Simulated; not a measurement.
**I(V) of Au(111) / 4.5 Å / 1 layer Cd(0001) / 5.5 Å / Au(111)**

Wanted: I(V), the biased transmission and the potential profile of Au(111) / 4.5 Å / 1 layer Cd(0001) / 5.5 Å / Au(111).

Program: an electronic-structure code. Level of theory: plane-wave DFT, PBE, PAW files; density and current solved under bias between two reservoirs (Landauer), atoms on ideal sites; PAW set soft_1. Results are calculated unless marked as measured.

### 1. Set-up

The cell holds 23 atoms: 22 Au and 1 Cd. Its edges and angles: a = 2.884 Å, b = 2.884 Å, c = 71.092 Å, α = 90.0°, β = 90.0°, γ = 120.0°. It derives from Au and Cd. Regions: left lead, 11 atoms (11 Au); right lead, 11 atoms (11 Au); film, 1 atom (1 Cd). Vacuum lies along c.

### 2. With a voltage probe of 100 meV

The density is solved on a 8×8 mesh with one point along the slab's normal, since vacuum closes the cell; the transmission takes a finer 14×14 mesh, because tunnelling weighs small parts of the zone. The current is taken at 300 K, and the energy step of 0.036 eV resolves that Fermi function; the density is filled with the wider smearing of 0.1 eV, which the coarser mesh needs. The outer part of each lead acts as a reservoir. The middle film gets a voltage probe: a level width of 0.1 eV and a Fermi level of its own, at which no net current enters it.

File input.yaml:

```yaml
crystal:
  lattice:
    - [2.8837582304, 0.0, 0.0]
    - [-1.4418791152, 2.4974078859, 0.0]
    - [0.0, 0.0, 71.0915747065]
  atoms:
    - { symbol: Au, position: [0.0, 0.0, 0.0984645512] }
    - { symbol: Au, position: [0.3333333333, 0.6666666667, 0.1315849139] }
    - { symbol: Au, position: [0.6666666667, 0.3333333333, 0.1647052765] }
    - { symbol: Au, position: [0.0, 0.0, 0.1978256392] }
    - { symbol: Au, position: [0.3333333333, 0.6666666667, 0.2309460018] }
    - { symbol: Au, position: [0.6666666667, 0.3333333333, 0.2640663645] }
    - { symbol: Au, position: [0.0, 0.0, 0.2971867271] }
    - { symbol: Au, position: [0.3333333333, 0.6666666667, 0.3303070898] }
    - { symbol: Au, position: [0.6666666667, 0.3333333333, 0.3634274524] }
    - { symbol: Au, position: [0.0, 0.0, 0.396547815] }
    - { symbol: Au, position: [0.3333333333, 0.6666666667, 0.4296681777] }
    - { symbol: Cd, position: [0.6666666667, 0.3333333333, 0.4929668178] }
    - { symbol: Au, position: [0.0, 0.0, 0.5703318223] }
    - { symbol: Au, position: [0.3333333333, 0.6666666667, 0.603452185] }
    - { symbol: Au, position: [0.6666666667, 0.3333333333, 0.6365725476] }
    - { symbol: Au, position: [0.0, 0.0, 0.6696929102] }
    - { symbol: Au, position: [0.3333333333, 0.6666666667, 0.7028132729] }
    - { symbol: Au, position: [0.6666666667, 0.3333333333, 0.7359336355] }
    - { symbol: Au, position: [0.0, 0.0, 0.7690539982] }
    - { symbol: Au, position: [0.3333333333, 0.6666666667, 0.8021743608] }
    - { symbol: Au, position: [0.6666666667, 0.3333333333, 0.8352947235] }
    - { symbol: Au, position: [0.0, 0.0, 0.8684150861] }
    - { symbol: Au, position: [0.3333333333, 0.6666666667, 0.9015354488] }
kpoints:
  mp_grid: { grid: [8, 8, 1] }
hamiltonian:
  xc: pbe
  pseudopotentials: { kind: paw, paw: { folder: soft_1 } }
scf:
  occupations: { method: fermi_dirac, width: 0.1 }
  max_iter: 80
output:
  current_voltage:
    leads: [[4, 5], [16, 17]]
    bias: [0.5]
    kmesh: [14, 14]
    de: 0.036
    electrode_ends: [10, 12]
    voltage_probe: { sites: [11, 11], broadening: 0.1 }
  write_potential: true
  write_density: true
  volumetric_format: npy
```

Run with:

```sh
> dft run input.yaml --threads 4 --pin off --max-ram 15360MiB --backend cpu --events-out ev --progress --plain --runs-dir out
```

Numbers of over 12 decimals in the logs are rounded to 6 here.

The log of the run:

```text
Engine: dft, aarch64-unknown-linux-gnu
Pseudopotentials: kind: paw
Pseudopotential: Au, paw, valence charge 19, recommended cutoff 420 eV (normal), soft_1/Au.paw
Pseudopotential: Cd, paw, valence charge 20, recommended cutoff 420 eV (normal), soft_1/Cd.paw
Functional definition: PBE
  parameter kappa = 0.804
  parameter beta = 0.066725
  exchange = pbe_x(kappa = kappa, mu = beta*pi^2/3)
  correlation = pbe_c(beta = beta)
Crystal: 23 atoms, lattice volume = 511.996 Å³
Basis set: ecut = 420 eV, 9993 PW (Γ)
Bands: 263, of which v1, the nominal top of the filled ones, is band 219 counted from 1 (218 counted from 0)
Symmetry: 6 space group operations
Space group: P3m1 (ITA 156), of the structure as read, at distance tolerance 8.0e-5 Å
k-points: 10 of 64 (time reversal used)
Non-local potential: Au, projectors of the file, l = 0: 3, l = 1: 2, l = 2: 2, l = 3: 1
Non-local potential: Cd, projectors of the file, l = 0: 3, l = 1: 2, l = 2: 2, l = 3: 1
PAW form: soft (Blöchl's): semilocal exchange-correlation on the pseudo side does not see the compensation charge
PAW one-centre angular grid: Au, 590 points (default); XC on 64 Gauss nodes
PAW one-centre angular grid: Cd, 590 points (default); XC on 64 Gauss nodes
Initial wavefunctions: pseudopotential atomic-orbital guess
Functional: x = pbe(κ = 0.804, μ = 0.219515), c = pbe(β = 0.066725)
SCF iter   1: F=—  HF=-297584.688536 eV  |F-HF|=—  |Δ(HF+E_count)|=         —  Δρ=5.81e-2  dr2=2.13e1  ethr=3.10e-3  ⟨swp⟩=5.9  Hψ=9301  notcnv=0  defer=120
preconditioner: auto → LDOS  [metal: Δε(μ)=0.061 eV  Ē_g=9.943 eV  σ=0.100 eV  W_gap=0.15  n_scr=174 (ndim 8)  ℏωp=26.2 eV  f_vac=0.216  D(μ)=10.66/eV (n_scr^D=42)  β→1.0]
SCF iter   2: F=—  HF=-297583.657815 eV  |F-HF|=—  |Δ(HF+E_count)|=    1.03e0  Δρ=5.57e-2  dr2=1.46e1  ethr=3.10e-3  ⟨swp⟩=2.9  Hψ=5211  notcnv=0  defer=273
SCF iter   3: F=—  HF=-297579.165624 eV  |F-HF|=—  |Δ(HF+E_count)|=    4.49e0  Δρ=5.93e-3  dr2=2.11e-1  ethr=3.10e-3  ⟨swp⟩=2.0  Hψ=4453  notcnv=0  defer=282
SCF iter   4: F=—  HF=-297579.115029 eV  |F-HF|=—  |Δ(HF+E_count)|=   5.06e-2  Δρ=1.54e-3  dr2=1.38e-2  ethr=4.82e-5  ⟨swp⟩=2.6  Hψ=5173  notcnv=0  defer=275
SCF iter   5: F=—  HF=-297579.112921 eV  |F-HF|=—  |Δ(HF+E_count)|=   2.11e-3  Δρ=5.61e-4  dr2=1.43e-3  ethr=3.16e-6  ⟨swp⟩=3.0  Hψ=4942  notcnv=0  defer=275
SCF iter   6: F=—  HF=-297579.113441 eV  |F-HF|=—  |Δ(HF+E_count)|=   5.20e-4  Δρ=1.48e-4  dr2=1.65e-4  ethr=3.26e-7  ⟨swp⟩=2.6  Hψ=4019  notcnv=0  defer=275
SCF iter   7: F=—  HF=-297579.113416 eV  |F-HF|=—  |Δ(HF+E_count)|=   2.51e-5  Δρ=3.94e-5  dr2=1.55e-5  ethr=3.78e-8  ⟨swp⟩=2.7  Hψ=4553  notcnv=0  defer=275
SCF iter   8: F=—  HF=-297579.113879 eV  |F-HF|=—  |Δ(HF+E_count)|=   4.63e-4  Δρ=1.34e-5  dr2=1.58e-6  ethr=3.53e-9  ⟨swp⟩=2.6  Hψ=3950  notcnv=0  defer=275
SCF iter   9: F=—  HF=-297579.113879 eV  |F-HF|=—  |Δ(HF+E_count)|=   5.81e-7  Δρ=4.64e-6  dr2=2.07e-7  ethr=3.62e-10  ⟨swp⟩=2.0  Hψ=3648  notcnv=0  defer=275
SCF iter  10: F=-297579.113879 eV  HF=-297579.113879 eV  |F-HF|=6.00e-9  |Δ(HF+E_count)|=   2.01e-8  Δρ=1.26e-6  dr2=1.77e-8  ethr=2.28e-11  ⟨swp⟩=14.9  Hψ=12649  notcnv=0
SCF 1 converged in 10 iterations: F = -297579.113879 eV  dr2 = 1.77e-8
  greatest PAW one-centre occupation: 1.000 electrons in one spin orbital (limit 2), on the Cd atom at site 11 (counted from 0), in its partial waves of l = 0
bias +0 V, iteration  1: dr2 9.26e-2 eV, mean Fermi level 14.5699 eV
bias +0 V, iteration  2: dr2 2.27e-3 eV, mean Fermi level 14.5607 eV
bias +0 V, iteration  3: dr2 3.42e-4 eV, mean Fermi level 14.5669 eV
bias +0 V, iteration  4: dr2 1.24e-5 eV, mean Fermi level 14.5657 eV
bias +0 V, iteration  5: dr2 1.03e-6 eV, mean Fermi level 14.5661 eV
bias +0 V, iteration  6: dr2 1.24e-7 eV, mean Fermi level 14.5662 eV
bias +0 V, iteration  7: dr2 2.11e-8 eV, mean Fermi level 14.5662 eV
transmission: 85 of 840 steps passed
transmission: 170 of 840 steps passed
[...]
transmission: 840 of 840 steps passed
bias +0.5 V, iteration  1: dr2 1.34e2 eV, mean Fermi level 14.5851 eV
bias +0.5 V, iteration  2: dr2 1.77e1 eV, mean Fermi level 14.5572 eV
bias +0.5 V, iteration  3: dr2 2.01e-1 eV, mean Fermi level 14.5555 eV
bias +0.5 V, iteration  4: dr2 1.14e-3 eV, mean Fermi level 14.5556 eV
bias +0.5 V, iteration  5: dr2 7.16e-5 eV, mean Fermi level 14.5550 eV
bias +0.5 V, iteration  6: dr2 5.06e-6 eV, mean Fermi level 14.5551 eV
bias +0.5 V, iteration  7: dr2 8.60e-7 eV, mean Fermi level 14.5551 eV
bias +0.5 V, iteration  8: dr2 9.74e-8 eV, mean Fermi level 14.5551 eV
transmission: 88 of 864 steps passed
transmission: 174 of 864 steps passed
[...]
transmission: 864 of 864 steps passed
bias +0.5 V, iteration  1: dr2 1.44e-5 eV, mean Fermi level 14.5550 eV
bias +0.5 V, iteration  2: dr2 1.14e-6 eV, mean Fermi level 14.5550 eV
bias +0.5 V, iteration  3: dr2 2.51e-8 eV, mean Fermi level 14.5549 eV
transmission: 88 of 864 steps passed
transmission: 174 of 864 steps passed
[...]
transmission: 864 of 864 steps passed
bias +0.5 V, iteration  1: dr2 3.43e-6 eV, mean Fermi level 14.5550 eV
bias +0.5 V, iteration  2: dr2 8.60e-8 eV, mean Fermi level 14.5550 eV
transmission: 88 of 864 steps passed
transmission: 174 of 864 steps passed
[...]
transmission: 864 of 864 steps passed
WARN: The output density's exchange-correlation potential varies sharply where the density is thin. Do not read a vacuum level from v_tot or v_xc, or from such a field of the output density. On a cell that repeats whose density bears no net charge and no dipole along the vacuum's axis use v_es (v_loc + v_h of the components); under efield.dipole_correction with no amplitude use v_es + v_field, which holds any externa [...]
SCF converged after 10 iterations
Free energy (F): -297579.113879 eV
Harris-Foulkes:  -297579.113879 eV  (|F-HF|=6.00e-9)
Internal energy: -297578.818723 eV  (E = F + TS)
E sigma→0 (E₀):  -297578.966301 eV
Entropy (-TS):   -0.295156 eV (-12.833 meV/atom)
Fermi energy:    14.558682 eV
--- Per-component energies (eV) ---
  E_band       = -7464.802400
  E_kinetic    = 13161.808496
  E_local      = -607338.826037  (includes V_loc(G=0)·N_el)
  E_nonlocal   = 2274.789801
  E_hartree    = 299829.845494
  E_xc         = -4895.344869
  E_vxc        = -5951.337453  (∫ρ·V_xc dr)
  E_paw        = -218193.579630  (= ΣΔE_a)
  E_vpaw       = -9270.996669  (= ΣTr[D̂ρ^β])
  E_aug_tail   = 0.037768  (compensation charges beyond the density's cutoff)
  E_ewald      = 217582.450256
  E_smearing   = -0.295156  (= −TS)
  E_closure    = -0.000000  (closes the sum)
  Σ components = -297579.113879   (vs F -297579.113879, Δ=0.00e0)
--- Band table (eV; the first three rows and the last of 10) ---
  k-point 0: bands = [... 215 lower, 12.3445, 12.3508, 12.3508, 12.4949, 12.4949, 12.4991, 12.4991, 12.5732, ... 40 higher]
  k-point 1: bands = [... 215 lower, 12.3482, 12.3649, 12.3709, 12.5199, 12.5238, 12.6032, 12.6070, 12.8130, ... 40 higher]
  k-point 2: bands = [... 215 lower, 12.5373, 12.5685, 12.5720, 12.6650, 12.6687, 13.1671, 13.1799, 13.8876, ... 40 higher]
  k-point 9: bands = [... 215 lower, 16.6803, 16.6817, 16.9203, 16.9241, 16.9935, 16.9965, 17.3384, 17.3427, ... 40 higher]
--- Current–voltage curve ---
  leads      : [4, 5] from 7.00 to 30.55 and [16, 17] from 40.55 to 64.09 Å, reservoirs outside 21.98 and 49.11
  electrodes : end at 30.55 and 40.55 Å
  density    : 280 bands, filled at a thermal energy of 1.000e-1 eV; current at 300 K
  bias (V)   current (A)   every other point   every other energy   edges, levels   drop (V)   electrons moved   misfit (meV)   iterations
        +0      0.0000e0            0.0000e0             0.0000e0        0.0000e0     +0.000            0.00e0           50.8   7
      +0.5     1.0408e-6           1.4961e-6            1.0408e-6      5.9738e-15     +0.488           5.86e-3           51.1   13
  At 0 V the conductance is 2.3531e-6 S, 3.2673e13 S/m².
```

Elapsed: 6.9 min, on 4 threads of Arm Neoverse V1, shared host; peak memory 3.5 GiB; 26 min of CPU time.

The column dr2 measures how far the density is from self-consistency, as an energy; F and HF (Harris–Foulkes) agree once it is small.

This step gave:

```
free energy                               : -297579.1139 eV
energy at zero smearing                   : -297578.9663 eV
Fermi energy                              : 14.56 eV
conductance at 0 V                        : 3.27e13 S/m²
conductance at 0 V per cell               : 0.03037 G₀
current at 0.5 V                          : 1.04e-6 A
voltage drop at 0.5 V                     : 0.4876 V
cell area                                 : 7.202 Å²
I/V at the lowest positive bias, per cell : 0.02687 G₀
```

Cell area 7.202 Å². Current through one cell, I against bias:

| bias (V) | current through one cell, I (μA) |
| --- | --- |
| 0.000 | 0 |
| 0.500 | 1.04 |

Curves for up to five of the biases; the window between the two Fermi levels is ±V/2. Transmission per spin, zone mean against energy, zero at the mean Fermi level; read off at these points:

| energy (eV) | 0 V | 0.5 V |
| --- | --- | --- |
| -0.540 | - | 0.0129 |
| -0.504 | - | 0.0141 |
| -0.468 | - | 0.0147 |
| -0.432 | - | 0.0138 |
| -0.396 | - | 0.00530 |
| -0.360 | - | 0.00608 |
| -0.324 | - | 0.00700 |
| -0.288 | 0.0177 | 0.00808 |
| -0.252 | 0.0183 | 0.00937 |
| -0.216 | 0.0190 | 0.0109 |
| -0.180 | 0.0195 | 0.0126 |
| -0.144 | 0.0203 | 0.0146 |
| -0.108 | 0.0221 | 0.0168 |
| -0.072 | 0.0237 | 0.0191 |
| -0.036 | 0.0250 | 0.0215 |
| 0.000 | 0.0261 | 0.0239 |
| 0.036 | 0.0269 | 0.0261 |
| 0.072 | 0.0274 | 0.0280 |
| 0.108 | 0.0276 | 0.0296 |
| 0.144 | 0.0276 | 0.0309 |
| 0.180 | 0.0276 | 0.0319 |
| 0.216 | 0.0276 | 0.0325 |
| 0.252 | 0.0277 | 0.0328 |
| 0.288 | 0.0281 | 0.0329 |
| 0.324 | - | 0.0329 |
| 0.360 | - | 0.0328 |
| 0.396 | - | 0.0329 |
| 0.432 | - | 0.0331 |
| 0.468 | - | 0.0336 |
| 0.504 | - | 0.0341 |
| 0.540 | - | 0.0331 |

Table of open channels of the leads at 0 V, zone mean by energy, zero at the Fermi level:

| energy (eV) | channels left | channels right |
| --- | --- | --- |
| -0.288 | 0.781 | 0.781 |
| -0.252 | 0.842 | 0.842 |
| -0.216 | 0.842 | 0.842 |
| -0.180 | 0.842 | 0.842 |
| -0.144 | 0.811 | 0.811 |
| -0.108 | 0.811 | 0.811 |
| -0.072 | 0.811 | 0.811 |
| -0.036 | 0.811 | 0.811 |
| 0.000 | 0.811 | 0.811 |
| 0.036 | 0.811 | 0.811 |
| 0.072 | 0.811 | 0.811 |
| 0.108 | 0.811 | 0.811 |
| 0.144 | 0.811 | 0.811 |
| 0.180 | 0.811 | 0.811 |
| 0.216 | 0.811 | 0.811 |
| 0.252 | 0.811 | 0.811 |
| 0.288 | 0.811 | 0.811 |

The Hartree potential energy less that at 0 V, planar mean, 0.5 V by z:

| z (Å) | Hartree potential energy less that at 0 V, planar mean, 0.5 V (eV) |
| --- | --- |
| 0.0 | -0.0166 |
| 2.5 | 0.0986 |
| 5.0 | 0.210 |
| 7.5 | 0.237 |
| 10.0 | 0.238 |
| 12.5 | 0.237 |
| 15.0 | 0.235 |
| 17.5 | 0.234 |
| 20.0 | 0.233 |
| 22.5 | 0.233 |
| 25.0 | 0.233 |
| 27.5 | 0.234 |
| 30.0 | 0.230 |
| 32.5 | 0.200 |
| 35.0 | 0.156 |
| 37.5 | 0.0190 |
| 40.0 | -0.246 |
| 42.5 | -0.256 |
| 45.0 | -0.255 |
| 47.5 | -0.256 |
| 50.0 | -0.256 |
| 52.5 | -0.256 |
| 55.0 | -0.258 |
| 57.5 | -0.259 |
| 60.0 | -0.259 |
| 62.5 | -0.259 |
| 65.0 | -0.258 |
| 67.5 | -0.180 |
| 70.0 | -0.0667 |

The biased cycles converged, and the potential of a lead differs from one period to the next by at most 51 meV, more than the few hundredths of an eV wanted.

By hand: at 0.5 V the transmission averages 0.0230 per spin between −V/2 and V/2, so I ≈ G0 T V = 7.748×10⁻⁵ S × 0.0230 × 0.5 V = 8.9e-7 A, against 1.0e-6 A from the program's sum. The listed transmission is the coherent part alone; the rest of the current passes by way of the voltage probe.

(Part 1 of 2 ends here.)

[Logs are printed without paths, hosts, clocks, repeated set-up lines and the standing remarks that a program may print on its own settings, such as how far it seeks lower states.]

[Hosts, paths, dates, database ids (printed as entryN), source tags and the programs' standing remarks are cut or masked in the printed files.]
